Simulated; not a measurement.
# 1T-NiSe2 monolayer in a perpendicular field, part 3 of 4

Aim: how the 1T-NiSe2 monolayer screens a field along its normal, and what the field does to its bands. A positive field points along +c.

Plane-wave DFT, PBE-D3(BJ), built-in PAW (the session's first sound run).

So far, gap along the path (eV): step 3 (atoms held, field 0, start network) 0.0916; step 5 (field -0.1 V/Å) 0.0916; step 6 (field 0.2 V/Å) 0.0917; step 7 (field -0.2 V/Å) 0.0917; step 8 (field 0.35 V/Å) 0.0917.

## 10. Field on, atoms free, field 0.1 V/Å

This step: plane-wave DFT, PBE-D3(BJ), built-in PAW.

Now the atoms may follow the field. A weak field makes forces of meV/Å to tens of meV/Å, so the force tolerance is set well below the usual one.

input.yaml

```yaml
crystal:
  lattice:
    - [3.4928868145, 0.0, 0.0]
    - [-1.7464434073, 3.0249287139, 0.0]
    - [0.0, 0.0, 20.5172660577]
  atoms:
    - { symbol: Se, position: [0.6666666667, 0.3333333333, 0.4386549346] }
    - { symbol: Ni, position: [0.0, 0.0, 0.5] }
    - { symbol: Se, position: [0.3333333333, 0.6666666667, 0.5613450654] }
kpoints:
  mp_grid: { grid: [12, 12, 1] }
hamiltonian:
  xc: pbe
  dispersion: d3bj
scf:
  occupations: { method: fermi_dirac, width: 0.05 }
  convergence: { dr2_threshold: 1.0e-10 }
efield:
  axis: 3
  dipole_correction: true
  ramp_position: 0.9464
  ramp_width: 0.1072
  amplitude: 0.1
relax:
  f_tol: 0.001
  max_steps: 60
output:
  write_potential: true
  write_density: true
  volumetric_format: npy
```

The run is started by

```console
> dft run input.yaml --threads 4 --pin off --max-ram 6144MiB --backend cpu --events-out ev --progress --plain --runs-dir out
```

Numbers of over 12 decimals in the logs are rounded to 6 here.

The program printed:

```text
[...]
Crystal: 3 atoms, lattice volume = 216.780 Å³
Basis set: ecut = 420 eV, 4239 PW (Γ), exchange–correlation on 48×48×288 points (8 copies of the dense FFT grid, shifted against one another)
Bands: 30, of which v1, the nominal top of the filled ones, is band 25 counted from 1 (24 counted from 0)
Symmetry: 6 space group operations
k-points: 19 of 144 (time reversal used)
[...]
SCF iter   1: F=—  HF=-16780.408193 eV  |F-HF|=—  |Δ(HF+E_count)|=         —  Δρ=5.95e-2  dr2=8.72e0  ethr=3.10e-3  p=0.028 e·Å  D=2.36e-2 V/Å  ΔV_dip=-0.48 eV  dr2_dipole=2.92e-5  V_vac-E_F(+/−)=6.83/5.55 eV  ⟨swp⟩=9.2  Hψ=2852  notcnv=0
[...]
SCF iter  13: F=-16779.403455 eV  HF=-16779.403455 eV  |F-HF|=6.91e-11  |Δ(HF+E_count)|=   1.58e-9  Δρ=1.20e-7  dr2=2.54e-11  ethr=1.00e-12  p=0.029 e·Å  D=2.42e-2 V/Å  ΔV_dip=-0.50 eV  dr2_dipole=3.30e-13  V_vac-E_F(+/−)=5.50/4.23 eV  ⟨swp⟩=7.6  Hψ=3289  notcnv=0
SCF 1 converged in 13 iterations: F = -16779.403455 eV  dr2 = 2.54e-11
[...]
relax step   1: F+E_penalty+E_count = -16779.40345548 eV  Δ(F+E_penalty+E_count) = +0.000e0 eV  max|allowed force component| = 2.463e-3 eV/Å  Δτ_max = 0.0000 Å  (13 SCF iters, accepted)
[...]
SCF iter   6: F=-16779.403456 eV  HF=-16779.403456 eV  |F-HF|=1.89e-10  |Δ(HF+E_count)|=  7.68e-10  Δρ=6.15e-8  dr2=1.32e-11  ethr=1.00e-12  p=0.029 e·Å  D=2.42e-2 V/Å  ΔV_dip=-0.50 eV  dr2_dipole=1.99e-12  V_vac-E_F(+/−)=5.50/4.23 eV  ⟨swp⟩=6.1  Hψ=3345  notcnv=0
SCF 2 converged in 6 iterations: F = -16779.403456 eV  dr2 = 1.32e-11
relax step   2: F+E_penalty+E_count = -16779.40345574 eV  Δ(F+E_penalty+E_count) = -2.604e-7 eV  max|allowed force component| = 8.689e-4 eV/Å  Δτ_max = 0.0001 Å  (6 SCF iters, accepted)
[...]
the band table was solved once a step of the walk had ended and its energy, with any forces and stress, was formed, with the checks that follow a solve (2830 applications of the Hamiltonian). They found nothing against the state; the energy, forces and stress were not computed again (output.eigenvalues in the input reference)
SCF converged after 6 iterations
Free energy (F): -16779.403456 eV
[...]
Internal energy: -16779.397775 eV  (E = F + TS)
E sigma→0 (E₀):  -16779.400615 eV
Entropy (-TS):   -0.005680 eV (-1.893 meV/atom)
Fermi energy:    -0.710085 eV
Dipole field:    D = 0.024157 V/Å  (p = 0.028940 e·Å, saw-weighted, corrected)
Work function:   not extracted (applied field tilts the vacuum); planar V_es + V_field profile in the machine report
[...]
--- Forces (eV/Å), atoms counted from 1 ---
  atom   1  Se     0.00000000     0.00000000     0.00036056
  atom   2  Ni     0.00000000    -0.00000000    -0.00087292
  atom   3  Se    -0.00000000     0.00000000     0.00050035
  max |Σ_I F_I| component: 1.20e-5 eV/Å
--- Band table (eV; the first three rows and the last of 19) ---
  k-point 0: bands = [... 21 lower, -2.5093, -1.7979, -0.7144, -0.7144, 0.8441, 0.8441, 3.3501, 3.9048, ... 1 higher]
  k-point 1: bands = [... 21 lower, -2.5893, -1.6671, -1.1156, -0.8351, 0.4223, 0.7978, 3.4925, 4.0335, ... 1 higher]
  k-point 2: bands = [... 21 lower, -2.8246, -1.7880, -1.3571, -1.1748, -0.3789, 0.7133, 3.8408, 4.3389, ... 1 higher]
  k-point 18: bands = [... 21 lower, -3.9474, -3.1424, -2.4721, -2.4692, -0.3106, -0.3099, 5.2034, 6.8712, ... 1 higher]
--- Relaxed structure (2 steps of the walk, 2 accepted, 0 SCFs on fresh bases) ---
  F+E_penalty+E_count = -16779.40345574 eV   max|allowed force component| = 8.689e-4 eV/Å
  atoms:
    - { symbol: Se, position: [0.666667, 0.333333, 0.438653] }
    - { symbol: Ni, position: [0, 0, 0.499996] }
    - { symbol: Se, position: [0.333333, 0.666667, 0.561351] }
```

Run time: 6.7 s. Hardware: 4 threads of Arm Neoverse V1, shared host; peak memory 0.52 GiB; 25 s of CPU time.

No atom moved by 0.005 Å in the relaxation.

This step gave:

| Item | Value |
| --- | --- |
| energy at zero smearing | -16779.4006 eV |
| dipole along the normal | 0.02894 e·Å |

The relaxation took 2 steps and lowered the energy by 2.6e-7 eV; the largest force on the free atoms ends at 8.7e-4 eV/Å.

The dipole is 0.0289 e·Å, and the gap on the mesh 0.092 eV.

## 11. Field on, atoms free, field -0.1 V/Å

The opposite sign, again from the field-free geometry; the difference of the two cancels what relaxes without a field.

input.yaml, as its differences from that of step 10:

```diff
@@ -22,3 +22,3 @@
   ramp_width: 0.1072
-  amplitude: 0.1
+  amplitude: -0.1
 relax:
```

The program printed:

```text
[...]
Crystal: 3 atoms, lattice volume = 216.780 Å³
Basis set: ecut = 420 eV, 4239 PW (Γ), exchange–correlation on 48×48×288 points (8 copies of the dense FFT grid, shifted against one another)
Bands: 30, of which v1, the nominal top of the filled ones, is band 25 counted from 1 (24 counted from 0)
Symmetry: 6 space group operations
k-points: 19 of 144 (time reversal used)
[...]
k-point 18: bands = [... 21 lower, -3.9474, -3.1424, -2.4721, -2.4692, -0.3106, -0.3099, 5.2034, 6.8712, ... 1 higher]
--- Relaxed structure (2 steps of the walk, 2 accepted, 0 SCFs on fresh bases) ---
  F+E_penalty+E_count = -16779.40345574 eV   max|allowed force component| = 8.688e-4 eV/Å
  atoms:
    - { symbol: Se, position: [0.666667, 0.333333, 0.438649] }
    - { symbol: Ni, position: [0, 0, 0.500004] }
    - { symbol: Se, position: [0.333333, 0.666667, 0.561347] }
[key lines of the parts left out:]
SCF converged after 6 iterations
Free energy (F): -16779.403456 eV
Fermi energy:    -0.710085 eV
Dipole field:    D = -0.024157 V/Å  (p = -0.028940 e·Å, saw-weighted, corrected)
```

Elapsed: 6.7 s, on 4 threads; peak memory 0.51 GiB; 25 s of CPU time.

No atom moved by 0.005 Å in the relaxation.

This step gave:

| Item | Value |
| --- | --- |
| dipole along the normal | -0.02894 e·Å |

The relaxation took 2 steps and lowered the energy by 2.6e-7 eV; the largest force on the free atoms ends at 8.7e-4 eV/Å.

The dipole is -0.0289 e·Å, and the gap on the mesh 0.092 eV.

## 12. Response, atoms relaxed

This step: plane-wave DFT, PBE-D3(BJ), built-in PAW; response to a field along the normal, atoms relaxed.

The same analysis on the two relaxed runs holds the ionic part too; their mesh is coarser, so small differences from the held value can come from that.

Numbers from this step:

```yaml
equivalent_conductor_thickness_p_eps_0ae: 4.956 Å
```

Dipole of the cell against applied field:

| applied field (V/Å) | dipole of the cell (e·Å) |
| --- | --- |
| -0.1000 | -0.0289 |
| 0.1000 | 0.0289 |

Local field over the applied field, running mean. From the potentials at -0.1 and 0.1 V/Å; running mean over 2.5 Å. Table of local field over applied field by z:

| z (Å) | local field over applied field |
| --- | --- |
| 4.5 | 0.997 |
| 5.0 | 0.993 |
| 5.5 | 0.981 |
| 6.0 | 0.953 |
| 6.5 | 0.889 |
| 7.0 | 0.772 |
| 7.5 | 0.607 |
| 8.0 | 0.429 |
| 8.5 | 0.254 |
| 9.0 | 0.124 |
| 9.5 | 0.0491 |
| 10.0 | 0.0145 |
| 10.5 | 0.0140 |
| 11.0 | 0.0473 |
| 11.5 | 0.120 |
| 12.0 | 0.249 |
| 12.5 | 0.423 |
| 13.0 | 0.601 |
| 13.5 | 0.766 |
| 14.0 | 0.886 |
| 14.5 | 0.951 |
| 15.0 | 0.980 |
| 15.5 | 0.993 |
| 16.0 | 0.997 |

Electrons, planar mean, per unit field. The induced electron density by z:

| z (Å) | induced electron density (e/Å³ per V/Å) |
| --- | --- |
| 4.13 | 5.6e-6 |
| 4.56 | 1.3e-5 |
| 4.99 | 3.2e-5 |
| 5.41 | 7.6e-5 |
| 5.84 | 1.7e-4 |
| 6.27 | 3.8e-4 |
| 6.70 | 8.0e-4 |
| 7.12 | 0.00160 |
| 7.55 | 0.00276 |
| 7.98 | 0.00336 |
| 8.41 | 0.00162 |
| 8.83 | -4.6e-4 |
| 9.26 | 0.00228 |
| 9.69 | 0.00167 |
| 10.12 | 0.00355 |
| 10.40 | -0.00355 |
| 10.83 | -0.00167 |
| 11.26 | -0.00227 |
| 11.68 | 4.6e-4 |
| 12.11 | -0.00162 |
| 12.54 | -0.00336 |
| 12.97 | -0.00276 |
| 13.39 | -0.00160 |
| 13.82 | -8.0e-4 |
| 14.25 | -3.8e-4 |
| 14.68 | -1.7e-4 |
| 15.10 | -7.6e-5 |
| 15.53 | -3.2e-5 |
| 15.96 | -1.3e-5 |
| 16.39 | -5.6e-6 |

The induced dipole is that of a conductor 4.96 Å thick.

## 13. With spin-orbit coupling, k-mesh 12×12×1

This step: plane-wave DFT, PBE, fully relativistic PAW with spin-orbit coupling.

Heavy atoms split their bands by spin-orbit coupling, so this run uses fully relativistic files and two-component states.

input.yaml, the sections that differ from step 11:

```yaml
kpoints:
  mp_grid: { grid: [12, 12, 1] }
  band_path:
    path: [[0, 0, 0], [0.5, 0, 0], [0.33333333, 0.33333333, 0], [0, 0, 0]]
    npoints: 16
hamiltonian:
  xc: pbe
  pseudopotentials: { kind: paw_fr }
magnetization:
  noncollinear: true
  spin_orbit: true
scf:
  occupations: { method: fermi_dirac, width: 0.05 }
  convergence: { dr2_threshold: 1.0e-09 }
efield:
  axis: 3
  dipole_correction: true
  ramp_position: 0.97
  ramp_width: 0.06
  amplitude: 0
# crystal, output: as in step 11
# relax: removed
```

The program printed:

```text
[...]
non-collinear run that drives no moment, with spin-orbit: no starting moment large enough to seed its density (crystal.atoms[].spin), no starting occupations that ask for one, no magnetisation constraint and no magnetic field, so the semilocal B_xc is pinned to zero
Crystal: 3 atoms, lattice volume = 216.780 Å³
Basis set: ecut = 420 eV, 4239 PW (Γ)
Bands: 60, of which v1, the nominal top of the filled ones, is band 50 counted from 1 (49 counted from 0)
Symmetry: 6 space group operations + 6 with time reversal
k-points: 19 of 144 (time reversal used)
Projection manifold: j_resolved (fully-relativistic pseudo-atomic orbitals)
[...]
SCF iter   1: F=—  HF=-16780.260237 eV  |F-HF|=—  |Δ(HF+E_count)|=         —  Δρ=5.98e-2  dr2=8.78e0  dr2_m=0.00e0 (ungated)  ethr=3.10e-3  |M|=0.00e0 ∫|m|=0.00e0 μB  |m|>n=0.0e0 m-floor=0.0e0 τ_xc=0.0e0  β_m=1.00  p=-0.000 e·Å  D=-9.32e-15 V/Å  ΔV_dip=0.00 eV  dr2_dipole=2.15e-7  V_vac-E_F(+/−)=6.21/6.21 eV  ⟨swp⟩=12.7  Hψ=6310  notcnv=0  defer=15
[...]
spin=Noncollinear: LDOS preconditioning applied to the charge; magnetization (m_x, m_y, m_z) channels mix plain (no charge-response kernel on spin).
SCF iter   2: F=—  HF=-16779.623903 eV  |F-HF|=—  |Δ(HF+E_count)|=   6.36e-1  Δρ=5.91e-2  dr2=6.02e0  dr2_m=0.00e0 (ungated)  ethr=3.10e-3  |M|=0.00e0 ∫|m|=0.00e0 μB  |m|>n=0.0e0 m-floor=0.0e0 τ_xc=0.0e0  β_m=0.45  p=-0.000 e·Å  D=-1.12e-5 V/Å  ΔV_dip=0.00 eV  dr2_dipole=2.48e-7  V_vac-E_F(+/−)=4.48/4.48 eV  ⟨swp⟩=4.8  Hψ=2019  notcnv=0  defer=42
[...]
spin=Noncollinear: Resta preconditioning applied to the charge; magnetization (m_x, m_y, m_z) channels mix plain (no charge-response kernel on spin).
SCF iter   3: F=—  HF=-16779.332029 eV  |F-HF|=—  |Δ(HF+E_count)|=   2.92e-1  Δρ=2.27e-2  dr2=1.09e0  dr2_m=0.00e0 (ungated)  ethr=3.10e-3  |M|=0.00e0 ∫|m|=0.00e0 μB  |m|>n=0.0e0 m-floor=0.0e0 τ_xc=0.0e0  β_m=0.36  p=0.000 e·Å  D=1.47e-5 V/Å  ΔV_dip=-0.00 eV  dr2_dipole=2.35e-8  V_vac-E_F(+/−)=5.29/5.29 eV  ⟨swp⟩=3.1  Hψ=1851  notcnv=0  defer=52
[...]
SCF iter  12: F=-16779.249558 eV  HF=-16779.249558 eV  |F-HF|=2.16e-9  |Δ(HF+E_count)|=   9.10e-8  Δρ=2.79e-7  dr2=1.76e-10  dr2_m=0.00e0 (ungated)  ethr=2.00e-12  |M|=0.00e0 ∫|m|=0.00e0 μB  |m|>n=0.0e0 m-floor=0.0e0 τ_xc=0.0e0  p=0.000 e·Å  D=2.95e-6 V/Å  ΔV_dip=-0.00 eV  dr2_dipole=1.66e-11  V_vac-E_F(+/−)=4.88/4.88 eV  ⟨swp⟩=16.9  Hψ=5146  notcnv=0
SCF 1 converged in 12 iterations: F = -16779.249558 eV  dr2 = 1.76e-10
[...]
SCF converged after 12 iterations
Magnetization: |M| = 0.0000 μB,  M = (+0.0000, +0.0000, +0.0000) μB
Absolute magnetization: 0.0000 μB (∫|m|)
  site 0: m = (+0.0000, +0.0000, +0.0000) μB, |m| = 0.0000 μB  (R = 0.98 Å)
  site 1: m = (+0.0000, +0.0000, +0.0000) μB, |m| = 0.0000 μB  (R = 0.98 Å)
  site 2: m = (+0.0000, +0.0000, +0.0000) μB, |m| = 0.0000 μB  (R = 0.98 Å)
Free energy (F): -16779.249558 eV
[...]
Internal energy: -16779.243022 eV  (E = F + TS)
E sigma→0 (E₀):  -16779.246290 eV
Entropy (-TS):   -0.006536 eV (-2.179 meV/atom)
Fermi energy:    -0.691166 eV
Dipole field:    D = -0.000002 V/Å  (p = -0.000003 e·Å, saw-weighted, corrected)
Work function:   Φ+ = 4.8803 eV   Φ− = 4.8803 eV
[...]
--- Band table (eV; the first three rows and the last of 19) ---
  k-point 0: bands = [... 46 lower, -0.8498, -0.8498, -0.5454, -0.5454, 0.7484, 0.7484, 0.9427, 0.9427, ... 6 higher]
  k-point 1: bands = [... 46 lower, -1.1289, -1.1289, -0.7762, -0.7762, 0.4159, 0.4159, 0.8124, 0.8124, ... 6 higher]
  k-point 2: bands = [... 46 lower, -1.3913, -1.3913, -1.1216, -1.1216, -0.3691, -0.3691, 0.7180, 0.7180, ... 6 higher]
  k-point 18: bands = [... 46 lower, -2.4911, -2.4911, -2.4265, -2.4265, -0.3358, -0.3358, -0.2795, -0.2795, ... 6 higher]
```

Run time: 59 s. Hardware: 4 threads; peak memory 1.5 GiB; 3.8 min of CPU time.

Numbers from this step:

| Quantity | Value |
| --- | --- |
| energy at zero smearing | -16779.2463 eV |
| work function, upper face | 4.880 eV |
| dipole along the normal | -2.76e-6 e·Å |

Electronic bands along the path, in eV, zero at the Fermi level:

| point | band 47 | band 48 | band 49 | band 50 | band 51 | band 52 | band 53 | band 54 |
| --- | --- | --- | --- | --- | --- | --- | --- | --- |
| Γ | -0.16 | -0.16 | 0.15 | 0.15 | 1.44 | 1.44 | 1.63 | 1.63 |
| halfway | -1.05 | -1.05 | -0.82 | -0.82 | 0.14 | 0.14 | 1.35 | 1.35 |
| M | -2.14 | -2.14 | -2.11 | -2.11 | 0.82 | 0.82 | 1.30 | 1.30 |
| halfway | -1.92 | -1.92 | -1.73 | -1.73 | 0.47 | 0.47 | 0.78 | 0.78 |
| K | -1.80 | -1.80 | -1.74 | -1.74 | 0.36 | 0.36 | 0.41 | 0.41 |
| halfway | -1.57 | -1.57 | -0.71 | -0.71 | 0.39 | 0.39 | 0.71 | 0.71 |
| Γ | -0.16 | -0.16 | 0.15 | 0.15 | 1.44 | 1.44 | 1.63 | 1.63 |

The work function of the upper face is 4.88 eV.

## 14. With spin-orbit coupling, k-mesh 12×12×1, field -0.2 V/Å

The same in a field along the normal.

input.yaml, as its differences from that of step 13:

```diff
@@ -11,5 +11,3 @@
   mp_grid: { grid: [12, 12, 1] }
-  band_path:
-    path: [[0, 0, 0], [0.5, 0, 0], [0.33333333, 0.33333333, 0], [0, 0, 0]]
-    npoints: 16
+  band_path: { path: [[0, 0, 0], [0.12, 0, 0]], npoints: 24 }
 hamiltonian:
@@ -26,5 +24,5 @@
   dipole_correction: true
-  ramp_position: 0.97
-  ramp_width: 0.06
-  amplitude: 0
+  ramp_position: 0.9464
+  ramp_width: 0.1072
+  amplitude: -0.2
 output:
```

The program printed:

```text
[...]
Crystal: 3 atoms, lattice volume = 216.780 Å³
Basis set: ecut = 420 eV, 4239 PW (Γ)
Bands: 60, of which v1, the nominal top of the filled ones, is band 50 counted from 1 (49 counted from 0)
Symmetry: 6 space group operations + 6 with time reversal
k-points: 19 of 144 (time reversal used)
[...]
k-point 1: bands = [... 46 lower, -1.1368, -1.1260, -0.7796, -0.7781, 0.4132, 0.4135, 0.8098, 0.8100, ... 6 higher]
  k-point 2: bands = [... 46 lower, -1.3968, -1.3908, -1.1246, -1.1237, -0.3728, -0.3705, 0.7154, 0.7155, ... 6 higher]
  k-point 18: bands = [... 46 lower, -2.4975, -2.4899, -2.4317, -2.4264, -0.3392, -0.3375, -0.2822, -0.2817, ... 6 higher]
[key lines of the parts left out:]
SCF converged after 13 iterations
Magnetization: |M| = 0.0000 μB,  M = (+0.0000, +0.0000, +0.0000) μB
Free energy (F): -16779.255347 eV
Fermi energy:    -0.693748 eV
Dipole field:    D = -0.048329 V/Å  (p = -0.057899 e·Å, saw-weighted, corrected)
```

It took 47 s on 4 threads; peak memory 1.5 GiB; 3.1 min of CPU time.

Numbers from this step:

| Quantity | Value |
| --- | --- |
| energy at zero smearing | -16779.2521 eV |
| dipole along the normal | -0.05790 e·Å |

The dipole is -0.0579 e·Å.

## 15. A changed input

This step: plane-wave DFT, PBE-D3(BJ), built-in PAW.

A run with a changed input: it repeats the earlier run at 0.1 V/Å with basis.ecutwfc to 300 eV.

input.yaml, the sections that differ from step 14:

```yaml
kpoints:
  mp_grid: { grid: [18, 18, 1] }
  band_path:
    path: [[0, 0, 0], [0.5, 0, 0], [0.33333333, 0.33333333, 0], [0, 0, 0]]
    npoints: 16
hamiltonian:
  xc: pbe
  dispersion: d3bj
scf:
  occupations: { method: fermi_dirac, width: 0.05 }
  convergence: { dr2_threshold: 1.0e-10 }
efield:
  axis: 3
  dipole_correction: true
  ramp_position: 0.9464
  ramp_width: 0.1072
  amplitude: 0.1
basis:
  ecutwfc: "300 eV"
# crystal, output: as in step 14
# magnetization: removed
```

The program printed:

```text
Warning: basis.ecutwfc = 300 eV is below the records' recommended 420 eV, and the density's cutoff is lower with it unless basis.ecutrho_ratio is high enough to keep the records' density cutoff: compare with a run at a higher cutoff
[...]
Crystal: 3 atoms, lattice volume = 216.780 Å³
Basis set: ecut = 300 eV, 2505 PW (Γ)
Bands: 30, of which v1, the nominal top of the filled ones, is band 25 counted from 1 (24 counted from 0)
Symmetry: 6 space group operations
k-points: 37 of 324 (time reversal used)
[...]
SCF iter   1: F=—  HF=-16780.017260 eV  |F-HF|=—  |Δ(HF+E_count)|=         —  Δρ=5.85e-2  dr2=8.59e0  ethr=3.10e-3  p=0.029 e·Å  D=2.39e-2 V/Å  ΔV_dip=-0.49 eV  dr2_dipole=3.71e-5  V_vac-E_F(+/−)=6.83/5.56 eV  ⟨swp⟩=9.0  Hψ=5432  notcnv=0
[...]
SCF iter  11: F=-16779.036938 eV  HF=-16779.036938 eV  |F-HF|=2.58e-10  |Δ(HF+E_count)|=   2.23e-8  Δρ=1.99e-7  dr2=5.32e-11  ethr=1.00e-12  p=0.029 e·Å  D=2.42e-2 V/Å  ΔV_dip=-0.50 eV  dr2_dipole=2.33e-12  V_vac-E_F(+/−)=5.52/4.25 eV  ⟨swp⟩=5.8  Hψ=3873  notcnv=0
SCF 1 converged in 11 iterations: F = -16779.036938 eV  dr2 = 5.32e-11
[...]
SCF converged after 11 iterations
Free energy (F): -16779.036938 eV
[...]
Internal energy: -16779.030742 eV  (E = F + TS)
E sigma→0 (E₀):  -16779.033840 eV
Entropy (-TS):   -0.006197 eV (-2.066 meV/atom)
Fermi energy:    -0.731207 eV
Dipole field:    D = 0.024155 V/Å  (p = 0.028938 e·Å, saw-weighted, corrected)
Work function:   not extracted (applied field tilts the vacuum); planar V_es + V_field profile in the machine report
[...]
--- Band table (eV; the first three rows and the last of 37) ---
  k-point 0: bands = [... 21 lower, -2.5216, -1.8062, -0.7164, -0.7164, 0.8160, 0.8160, 3.3312, 3.8919, ... 1 higher]
  k-point 1: bands = [... 21 lower, -2.5553, -1.7450, -0.9141, -0.7708, 0.6162, 0.7947, 3.3964, 3.9526, ... 1 higher]
  k-point 2: bands = [... 21 lower, -2.6650, -1.5994, -1.3379, -0.9302, 0.1369, 0.7436, 3.5690, 4.1085, ... 1 higher]
  k-point 36: bands = [... 21 lower, -3.9458, -3.1592, -2.4924, -2.4892, -0.3354, -0.3350, 5.2272, 6.8800, ... 1 higher]
```

The job ended after 8.5 s (4 threads; peak memory 0.47 GiB; 33 s of CPU time).

| quantity | this run | earlier run | difference |
| --- | --- | --- | --- |
| dipole along the normal (e·Å) | 0.02894 | 0.02893 | 7.0e-6 |
| gap along the path (eV) | 0.07001 | 0.09163 | -0.022 |
| smallest direct gap along the path (eV) | 0.7361 | 0.7536 | -0.018 |

What moves beyond 0.01 in its unit (for the dipole 0.5 % and 5e-5 e·Å): gap along the path (-0.0216 eV) and smallest direct gap along the path (-0.0175 eV).

The change shows in the results, which are not taken further.

(Part 3 of 4 ends here.)

[Logs are printed without paths, hosts, clocks, repeated set-up lines and the standing remarks that a program may print on its own settings, such as how far it seeks lower states.]

[Hosts, paths, dates, database ids (printed as entryN), source tags and the programs' standing remarks are cut or masked in the printed files.]

[Maps of the electrostatic potential energy from the program leave out the sawtooth potential of an applied field or a dipole correction, so their vacuum need not be flat; planar profiles and work functions include it.]
